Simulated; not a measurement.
# Simulated STM of Ni monolayer on Ta(110), started antiferromagnetic

Aim: Tersoff-Hamann images and vacuum spectra of Ni monolayer on Ta(110), started antiferromagnetic.

Program: an electronic-structure code. Level of theory: plane-wave DFT, PBE, built-in PAW, in the first sound run; inputs show where later runs differ. Results are calculated unless marked as measured.

### 1. The structure

The cell holds 10 atoms: 8 Ta and 2 Ni. Its edges and angles: a = 4.681 Å, b = 3.310 Å, c = 25.982 Å, α = 90.0°, β = 90.0°, γ = 90.0°. Vacuum lies along c.

### 2. Relaxation

The structure is relaxed first, because levels and dipoles at a surface follow the positions of the outer atoms.

Input file input.yaml:

```yaml
crystal:
  lattice:
    - [4.6810468915, 0.0, 0.0]
    - [0.0, 3.31, 0.0]
    - [0.0, 0.0, 25.9821029176]
  atoms:
    - { symbol: Ta, position: [0.0, 0.0, 0.3271482692] }
    - { symbol: Ta, position: [0.5, 0.5, 0.3271482692] }
    - { symbol: Ta, position: [0.0, 0.5, 0.4172304097] }
    - { symbol: Ta, position: [0.5, 0.0, 0.4172304097] }
    - { symbol: Ta, position: [0.0, 0.0, 0.5073125502] }
    - { symbol: Ta, position: [0.5, 0.5, 0.5073125502] }
    - { symbol: Ta, position: [0.0, 0.5, 0.5973946907] }
    - { symbol: Ta, position: [0.5, 0.0, 0.5973946907] }
    - { symbol: Ni, position: [0.0, 0.0, 0.6728517308], spin: 3.0 }
    - { symbol: Ni, position: [0.5, 0.5, 0.6728517308], spin: -3.0 }
magnetization:
  spin_polarized: true
kpoints:
  mp_grid: { grid: [6, 8, 1] }
hamiltonian:
  xc: pbe
scf:
  occupations: { method: fermi_dirac, width: 0.1 }
  convergence: { dr2_threshold: 1.0e-08 }
efield:
  axis: 3
  dipole_correction: true
  ramp_position: 0.97
  ramp_width: 0.06
relax:
  f_tol: 0.015
  max_steps: 90
  constraints: [{ sites: [0, 1, 2, 3] }]
output:
  write_potential: true
  write_density: true
  volumetric_format: npy
```

Launch:

```
dft run input.yaml --threads 4 --pin off --max-ram 12288MiB --backend cpu --events-out ev --progress --plain --runs-dir out
```

Numbers of over 12 decimals in the logs are rounded to 6 here.

The log of the run:

```text
Warning: where an SCF of this run starts from atoms to list the orders of its open shells, Ni (site 8, from 0) starts with 2.00 μB on its 3d shell, in the place of the 3.00 μB that the deck gives it: its open shells can hold no more by Hund's first rule. To start from spheres of the given moment, type scf.initial_density.shell_occupations: []
Warning: where an SCF of this run starts from atoms to list the orders of its open shells, Ni (site 9, from 0) starts with -2.00 μB on its 3d shell, in the place of the -3.00 μB that the deck gives it: its open shells can hold no more by Hund's first rule. To start from spheres of the given moment, type scf.initial_density.shell_occupations: []
Engine: dft, aarch64-unknown-linux-gnu
Pseudopotentials: kind: paw
Pseudopotential: Ta, paw, valence charge 13, recommended cutoff 420 eV (normal), Ta.paw
Pseudopotential: Ni, paw, valence charge 18, recommended cutoff 420 eV (normal), Ni.paw
Functional definition: PBE
  parameter kappa = 0.804
  parameter beta = 0.066725
  exchange = pbe_x(kappa = kappa, mu = beta*pi^2/3)
  correlation = pbe_c(beta = beta)
Crystal: 10 atoms, lattice volume = 402.574 Å³
Basis set: ecut = 420 eV, 7923 PW (Γ), exchange–correlation on 64×48×360 points (8 copies of the dense FFT grid, shifted against one another)
Bands: 88, of which v1, the nominal top of the filled ones, is band 70 counted from 1 (69 counted from 0)
Symmetry: 4 space group operations
k-points: 20 of 48
Non-local potential: Ta, projectors of the file, l = 0: 3, l = 1: 2, l = 2: 2, l = 3: 1
Non-local potential: Ni, projectors of the file, l = 0: 3, l = 1: 2, l = 2: 3, l = 3: 1
PAW form: soft (Blöchl's): semilocal exchange-correlation on the pseudo side does not see the compensation charge
PAW one-centre angular grid: Ta, 590 points (default); XC on 64 Gauss nodes
PAW one-centre angular grid: Ni, 590 points (default); XC on 64 Gauss nodes
Initial density: superposition of atomic densities (neutral atoms: chi_scale 0, normalization atom)
Starting moments: Σ|m| = 6 μB on 2 of 10 sites
Initial wavefunctions: pseudopotential atomic-orbital guess
Functional: x = pbe(κ = 0.804, μ = 0.219515), c = pbe(β = 0.066725)
SCF iter   1: F=—  HF=-91136.301545 eV  |F-HF|=—  |Δ(HF+E_count)|=         —  Δρ=2.47e-2 (↑2.47e-2 ↓2.47e-2)  dr2=1.01e2  dr2_m=7.15e-1  M=-0.001 μB ∫|m|=3.290 μB  β_m=0.30  ethr=3.10e-3  p=0.000 e·Å  D=1.80e-7 V/Å  ΔV_dip=-0.00 eV  dr2_dipole=1.04e0  V_vac-E_F(+/−)=7.48/7.48 eV  ⟨swp⟩=8.4  Hψ=16019  notcnv=0  defer=20
Mixer restart at iter 1: flushing history
efield: sawtooth ramp at fractional position 0.9700 (set: `efield.ramp_position`, or a place that a band, a saddle search or an elastic batch's reference lends), width 0.0600; the density the first Hamiltonian is built on has a dipole p = 0.000 e·Å; the dipole correction subtracts the counter field D = 1.80e-7 V/Å, which shifts the + side's vacuum level by -0.00 eV against the − side's; the planar-averaged density in the ramp window peaks in size at 7.1e-6 e/Å³
preconditioner: auto → LDOS  [metal: Δε(μ)=0.017 eV  Ē_g=4.759 eV  σ=0.100 eV  W_gap=0.04  n_scr=70 (ndim 8)  ℏωp=14.3 eV  f_vac=0.505  D(μ)=11.53/eV (n_scr^D=70)]
spin=Collinear: LDOS preconditioning applied to the charge; magnetization (m = ρ↑ − ρ↓) channel mixes plain (no charge-response kernel on spin).
SCF iter   2: F=—  HF=-91133.190320 eV  |F-HF|=—  |Δ(HF+E_count)|=    3.11e0  Δρ=2.07e-2 (↑2.07e-2 ↓2.07e-2)  dr2=3.66e1  dr2_m=8.64e-1  M=-0.000 μB ∫|m|=3.035 μB  β_m=0.53  ethr=3.10e-3  p=0.049 e·Å  D=2.22e-2 V/Å  ΔV_dip=-0.58 eV  dr2_dipole=5.17e-1  V_vac-E_F(+/−)=5.76/6.34 eV  ⟨swp⟩=3.4  Hψ=6144  notcnv=0  defer=94
density mixer auto → msr1: a metal under ldos (density of states about μ 2.23 of a free-electron gas's, 70 screened modes)
SCF iter   3: F=—  HF=-91132.880072 eV  |F-HF|=—  |Δ(HF+E_count)|=   3.10e-1  Δρ=1.82e-2 (↑1.82e-2 ↓1.82e-2)  dr2=3.59e0  dr2_m=1.06e0  M=0.000 μB ∫|m|=2.085 μB  β_m=0.77  ethr=3.10e-3  p=0.070 e·Å  D=3.14e-2 V/Å  ΔV_dip=-0.82 eV  dr2_dipole=1.18e-4  V_vac-E_F(+/−)=3.51/4.32 eV  ⟨swp⟩=5.0  Hψ=6825  notcnv=0  defer=96
SCF iter   4: F=—  HF=-91133.635362 eV  |F-HF|=—  |Δ(HF+E_count)|=   7.55e-1  Δρ=1.32e-2 (↑1.32e-2 ↓1.32e-2)  dr2=8.79e-1  dr2_m=3.40e-1  M=-0.000 μB ∫|m|=1.740 μB  β_m=0.61  ethr=2.56e-3  p=0.080 e·Å  D=3.58e-2 V/Å  ΔV_dip=-0.93 eV  dr2_dipole=6.96e-2  V_vac-E_F(+/−)=4.10/5.03 eV  ⟨swp⟩=3.8  Hψ=5941  notcnv=0  defer=88
SCF iter   5: F=—  HF=-91133.811216 eV  |F-HF|=—  |Δ(HF+E_count)|=   1.76e-1  Δρ=8.07e-3 (↑8.06e-3 ↓8.07e-3)  dr2=2.24e0  dr2_m=1.04e-1  M=-0.000 μB ∫|m|=0.972 μB  β_m=0.65  ethr=6.28e-4  p=0.046 e·Å  D=2.05e-2 V/Å  ΔV_dip=-0.53 eV  dr2_dipole=5.32e-3  V_vac-E_F(+/−)=4.75/5.29 eV  ⟨swp⟩=4.8  Hψ=8460  notcnv=0  defer=96
SCF iter   6: F=—  HF=-91133.696497 eV  |F-HF|=—  |Δ(HF+E_count)|=   1.15e-1  Δρ=2.85e-3 (↑2.85e-3 ↓2.85e-3)  dr2=5.53e-1  dr2_m=1.53e-2  M=0.000 μB ∫|m|=0.313 μB  β_m=0.82  ethr=6.28e-4  p=0.052 e·Å  D=2.35e-2 V/Å  ΔV_dip=-0.61 eV  dr2_dipole=2.96e-3  V_vac-E_F(+/−)=4.46/5.07 eV  ⟨swp⟩=2.6  Hψ=5557  notcnv=0  defer=94
SCF iter   7: F=—  HF=-91133.729136 eV  |F-HF|=—  |Δ(HF+E_count)|=         —  Δρ=3.67e-3 (↑3.67e-3 ↓3.65e-3)  dr2=3.46e-1  dr2_m=4.30e-2  M=0.000 μB ∫|m|=0.084 μB  β_m=0.82  ethr=3.95e-4  p=0.072 e·Å  D=3.24e-2 V/Å  ΔV_dip=-0.84 eV  dr2_dipole=2.68e-3  V_vac-E_F(+/−)=3.76/4.60 eV  ⟨swp⟩=3.5  Hψ=5340  notcnv=0  defer=94
SCF iter   8: F=—  HF=-91133.734640 eV  |F-HF|=—  |Δ(HF+E_count)|=   5.50e-3  Δρ=6.15e-3 (↑6.15e-3 ↓6.13e-3)  dr2=3.17e-1  dr2_m=1.31e-1  M=-0.000 μB ∫|m|=0.252 μB  β_m=0.21  ethr=2.47e-4  p=0.055 e·Å  D=2.47e-2 V/Å  ΔV_dip=-0.64 eV  dr2_dipole=1.81e-2  V_vac-E_F(+/−)=4.33/4.97 eV  ⟨swp⟩=3.2  Hψ=5409  notcnv=0  defer=90
SCF iter   9: F=—  HF=-91133.719033 eV  |F-HF|=—  |Δ(HF+E_count)|=   1.56e-2  Δρ=5.04e-3 (↑5.04e-3 ↓5.04e-3)  dr2=1.46e-1  dr2_m=9.05e-2  M=0.000 μB ∫|m|=0.202 μB  β_m=0.53  ethr=2.26e-4  p=0.060 e·Å  D=2.70e-2 V/Å  ΔV_dip=-0.70 eV  dr2_dipole=1.56e-2  V_vac-E_F(+/−)=4.19/4.89 eV  ⟨swp⟩=1.7  Hψ=4068  notcnv=0  defer=84
SCF iter  10: F=—  HF=-91133.718966 eV  |F-HF|=—  |Δ(HF+E_count)|=   6.66e-5  Δρ=2.06e-3 (↑2.06e-3 ↓2.06e-3)  dr2=1.28e-2  dr2_m=1.54e-2  M=0.000 μB ∫|m|=0.095 μB  β_m=0.27  ethr=1.04e-4  p=0.062 e·Å  D=2.78e-2 V/Å  ΔV_dip=-0.72 eV  dr2_dipole=2.41e-3  V_vac-E_F(+/−)=4.10/4.82 eV  ⟨swp⟩=2.0  Hψ=4124  notcnv=0  defer=84
[...]
SCF iter   4: F=—  HF=-91133.801240 eV  |F-HF|=—  |Δ(HF+E_count)|=   4.74e-4  Δρ=1.21e-4 (↑1.21e-4 ↓1.21e-4)  dr2=1.60e-4  dr2_m=1.81e-5  M=0.000 μB ∫|m|=0.006 μB  β_m=0.51  ethr=1.88e-6  p=0.061 e·Å  D=2.76e-2 V/Å  ΔV_dip=-0.72 eV  dr2_dipole=1.18e-5  V_vac-E_F(+/−)=4.05/4.77 eV  ⟨swp⟩=2.8  Hψ=6176  notcnv=0  defer=80
SCF iter   5: F=—  HF=-91133.801223 eV  |F-HF|=—  |Δ(HF+E_count)|=   1.67e-5  Δρ=5.03e-5 (↑5.03e-5 ↓5.03e-5)  dr2=3.43e-5  dr2_m=5.69e-6  M=0.000 μB ∫|m|=0.005 μB  β_m=0.62  ethr=1.14e-7  p=0.061 e·Å  D=2.75e-2 V/Å  ΔV_dip=-0.71 eV  dr2_dipole=2.41e-6  V_vac-E_F(+/−)=4.05/4.77 eV  ⟨swp⟩=3.0  Hψ=6001  notcnv=0  defer=80
SCF iter   6: F=—  HF=-91133.801229 eV  |F-HF|=—  |Δ(HF+E_count)|=   5.98e-6  Δρ=2.92e-5 (↑2.92e-5 ↓2.92e-5)  dr2=5.93e-6  dr2_m=2.84e-6  M=0.000 μB ∫|m|=0.002 μB  β_m=0.79  ethr=2.45e-8  p=0.061 e·Å  D=2.74e-2 V/Å  ΔV_dip=-0.71 eV  dr2_dipole=1.95e-6  V_vac-E_F(+/−)=4.06/4.77 eV  ⟨swp⟩=2.0  Hψ=4529  notcnv=0  defer=80
SCF iter   7: F=—  HF=-91133.801231 eV  |F-HF|=—  |Δ(HF+E_count)|=   1.55e-6  Δρ=8.59e-6 (↑8.59e-6 ↓8.59e-6)  dr2=6.75e-7  dr2_m=2.12e-7  M=-0.000 μB ∫|m|=0.000 μB  β_m=0.86  ethr=4.23e-9  p=0.061 e·Å  D=2.74e-2 V/Å  ΔV_dip=-0.71 eV  dr2_dipole=1.37e-7  V_vac-E_F(+/−)=4.06/4.77 eV  ⟨swp⟩=2.1  Hψ=4887  notcnv=0  defer=80
SCF iter   8: F=—  HF=-91133.801231 eV  |F-HF|=—  |Δ(HF+E_count)|=   2.14e-8  Δρ=3.44e-6 (↑3.44e-6 ↓3.44e-6)  dr2=1.44e-7  dr2_m=2.22e-8  M=-0.000 μB ∫|m|=0.000 μB  β_m=0.85  ethr=4.82e-10  p=0.061 e·Å  D=2.74e-2 V/Å  ΔV_dip=-0.71 eV  dr2_dipole=3.06e-8  V_vac-E_F(+/−)=4.06/4.77 eV  ⟨swp⟩=3.1  Hψ=7382  notcnv=0  defer=80
SCF iter   9: F=—  HF=-91133.801231 eV  |F-HF|=—  |Δ(HF+E_count)|=   1.28e-8  Δρ=1.60e-6 (↑1.59e-6 ↓1.60e-6)  dr2=3.80e-8  dr2_m=1.64e-9  M=-0.000 μB ∫|m|=0.000 μB  β_m=0.70  ethr=1.03e-10  p=0.061 e·Å  D=2.74e-2 V/Å  ΔV_dip=-0.71 eV  dr2_dipole=1.43e-9  V_vac-E_F(+/−)=4.06/4.77 eV  ⟨swp⟩=2.0  Hψ=5136  notcnv=0  defer=80
SCF iter  10: F=—  HF=-91133.801231 eV  |F-HF|=—  |Δ(HF+E_count)|=   1.62e-9  Δρ=4.73e-7 (↑4.72e-7 ↓4.73e-7)  dr2=2.36e-9  dr2_m=1.22e-10  M=-0.000 μB ∫|m|=0.000 μB  β_m=0.80  ethr=2.71e-11  p=0.061 e·Å  D=2.74e-2 V/Å  ΔV_dip=-0.71 eV  dr2_dipole=6.07e-11  V_vac-E_F(+/−)=4.06/4.77 eV  ⟨swp⟩=2.1  Hψ=4786  notcnv=0  defer=80
SCF iter  11: F=-91133.801231 eV  HF=-91133.801231 eV  |F-HF|=1.35e-9  |Δ(HF+E_count)|=   1.11e-9  Δρ=1.40e-7 (↑1.40e-7 ↓1.40e-7)  dr2=1.16e-9  dr2_m=6.41e-12  M=-0.000 μB ∫|m|=0.000 μB  ethr=1.69e-12  p=0.061 e·Å  D=2.74e-2 V/Å  ΔV_dip=-0.71 eV  dr2_dipole=3.77e-10  V_vac-E_F(+/−)=4.06/4.77 eV  ⟨swp⟩=7.0  Hψ=22724  notcnv=0
the starting moments were not kept: the SCF closed with an absolute magnetisation of 9.0e-6 μB, where they sum to 6 μB in size (2 sites). That is at most 0.1 of that sum. Measured as dr2_m measures the in/out step, that magnetisation stands 2.5e-12 eV from none, at or under the dr2_threshold of 1.0e-8 eV: it is no larger than a step whose dr2_m would equal this threshold.
SCF 4 converged in 11 iterations: F = -91133.801231 eV  dr2 = 1.16e-9
relax step   4: F+E_penalty+E_count = -91133.80123069 eV  Δ(F+E_penalty+E_count) = -1.595e-3 eV  max|allowed force component| = 1.719e-3 eV/Å  Δτ_max = 0.0209 Å  (11 SCF iters, accepted)
NSCF: frozen V_eff on 20 k-points
the band table was solved once a step of the walk had ended and its energy, with any forces and stress, was formed, with the checks that follow a solve (17539 applications of the Hamiltonian). They found nothing against the state; the energy, forces and stress were not computed again (output.eigenvalues in the input reference)
WARN: The input density's exchange-correlation potential varies sharply where the density is thin. Do not read a vacuum level from v_tot or v_xc, or from such a field of the output density. On a cell that repeats whose density bears no net charge and no dipole along the vacuum's axis use v_es (v_loc + v_h of the components); under efield.dipole_correction with no amplitude use v_es + v_field, which holds any external [...]
SCF converged after 11 iterations
Magnetization: -0.0000 μB (70.0000 up, 70.0000 down)
Absolute magnetization: 0.0000 μB (∫|ρ↑−ρ↓|, with the PAW one-centre terms)
Spin contamination: 0.0000 ħ² per cell (⟨S²⟩ above its minimum at these occupations)
Per-site moments (μB) at R_I (Å): [(2.1578228095563764e-7, 1.182449), (-2.2719393231409182e-7, 1.182449), (-5.3078060123720114e-8, 1.180069), (5.350074037247839e-8, 1.180068), (7.853489445619935e-7, 1.180069), (-7.777473668527122e-7, 1.180068), (8.384513497499366e-7, 1.024003), (-8.425850312562787e-7, 1.024003), (3.3958680231407747e-7, 1.024003), (-3.9880634926495164e-7, 1.024003)]
Free energy (F): -91133.801231 eV
Harris-Foulkes:  -91133.801231 eV  (|F-HF|=1.35e-9)
Internal energy: -91133.400215 eV  (E = F + TS)
E sigma→0 (E₀):  -91133.600723 eV
Entropy (-TS):   -0.401016 eV (-40.102 meV/atom)
Fermi energy:    5.224529 eV
Dipole field:    D = 0.027360 V/Å  (p = 0.060870 e·Å, saw-weighted, corrected)
Work function:   Φ+ = 4.0577 eV   Φ− = 4.7685 eV
Levels:          The Fermi level and band energies are counted from a zero that moves with the ramp; work functions are not
--- Per-component energies (eV) ---
  E_band       = -3258.716110
  E_kinetic    = 3483.827874
  E_local      = -171790.535559  (includes V_loc(G=0)·N_el)
  E_nonlocal   = 1401.931627
  E_hartree    = 83730.687465
  E_xc         = -1908.477191
  E_vxc        = -1839.087088  (∫ρ·V_xc dr)
  E_paw        = -70443.205277  (= ΣΔE_a)
  E_vpaw       = -1974.707520  (= ΣTr[D̂ρ^β])
  E_aug_tail   = 0.002082  (compensation charges beyond the density's cutoff)
  E_efield     = 0.000833  (sawtooth field / dipole correction)
  E_vefield    = -1.517357  (∫n·V_field dr)
  E_ewald      = 64392.367931
  E_smearing   = -0.401016  (= −TS)
  E_closure    = 0.000000  (closes the sum)
  Σ components = -91133.801231   (vs F -91133.801231, Δ=0.00e0)
--- Forces (eV/Å), atoms counted from 1 ---
  atom   1  Ta    -0.00000000     0.00000000     0.41897760
  atom   2  Ta     0.00000000     0.00000000     0.41897843
  atom   3  Ta     0.00000000    -0.00000000    -0.41488667
  atom   4  Ta    -0.00000000    -0.00000000    -0.41489041
  atom   5  Ta     0.00000000     0.00000000    -0.00093904
  atom   6  Ta     0.00000000     0.00000000    -0.00092667
  atom   7  Ta    -0.00000000     0.00000000    -0.00144775
  atom   8  Ta    -0.00000000    -0.00000000    -0.00142840
  atom   9  Ni     0.00000000    -0.00000000    -0.00171008
  atom  10  Ni     0.00000000     0.00000000    -0.00171908
  max |Σ_I F_I| component: 7.92e-6 eV/Å
--- Band table (eV; the first three rows and the last of 40) ---
  k-point 0 ↑: bands = [... 66 lower, 4.9557, 5.4829, 5.6123, 5.6851, 5.7325, 5.9391, 6.1101, 6.3883, ... 14 higher]
  k-point 1 ↑: bands = [... 66 lower, 4.9161, 5.1180, 5.1509, 5.5548, 5.5885, 5.8753, 6.0670, 6.3233, ... 14 higher]
  k-point 2 ↑: bands = [... 66 lower, 4.7116, 4.7254, 4.8027, 5.1740, 5.3295, 5.4950, 5.6596, 6.2449, ... 14 higher]
  k-point 19 ↓: bands = [... 66 lower, 4.9394, 4.9394, 5.2637, 5.2637, 5.8239, 5.8239, 6.1089, 6.1089, ... 14 higher]
--- Relaxed structure (4 steps of the walk, 4 accepted, 0 SCFs on fresh bases) ---
  F+E_penalty+E_count = -91133.80123069 eV   max|allowed force component| = 1.719e-3 eV/Å
  atoms:
    - { symbol: Ta, position: [0.0, 0.0, 0.3271482692] }
    - { symbol: Ta, position: [0.5, 0.500000, 0.3271482692] }
    - { symbol: Ta, position: [0.0, 0.500000, 0.417230] }
    - { symbol: Ta, position: [0.5, 0.0, 0.417230] }
    - { symbol: Ta, position: [0, 0, 0.507040] }
    - { symbol: Ta, position: [0.5, 0.500000, 0.507040] }
    - { symbol: Ta, position: [0, 0.500000, 0.597359] }
    - { symbol: Ta, position: [0.5, 0, 0.597359] }
    - { symbol: Ni, position: [0, 0, 0.668572] }
    - { symbol: Ni, position: [0.5, 0.500000, 0.668572] }
```

Elapsed: 3.1 min, on 4 threads of Arm Neoverse V2, shared host; peak memory 1.7 GiB.

The steps of the relaxation:

```
step  energy less that of the first step (eV)  largest force component (eV/Å)
   1                                   0.0000                          0.7114
   2                                  -0.0812                          0.0993
   3                                  -0.0816                          0.0556
   4                                  -0.0832                          0.0017
```

The run keeps the 4 symmetry operations that it works with, so distortions that break them were not tested.

The atoms that moved most (Å):

```
atom     dx     dy      dz  length
Ni10  0.000  0.000  -0.111   0.111
 Ni9  0.000  0.000  -0.111   0.111
 Ta6  0.000  0.000  -0.007   0.007
 Ta5  0.000  0.000  -0.007   0.007
```

Numbers from this step:

```
energy at zero smearing        : -91133.6007 eV
work function, upper face      : 4.058 eV
work function, lower face      : 4.769 eV
dipole along the normal        : 0.06087 e·Å
step between the vacuum levels : -0.7109 eV
```

The relaxation took 4 steps and lowered the energy by 0.083 eV; the largest force on the free atoms ends at 0.0017 eV/Å.

The work function of the upper face is 4.06 eV.

(Continued in part 2 of 4.)

[Logs are printed without paths, hosts, clocks, repeated set-up lines and the standing remarks that a program may print on its own settings, such as how far it seeks lower states.]

[Hosts, paths, dates, database ids (printed as entryN), source tags and the programs' standing remarks are cut or masked in the printed files.]
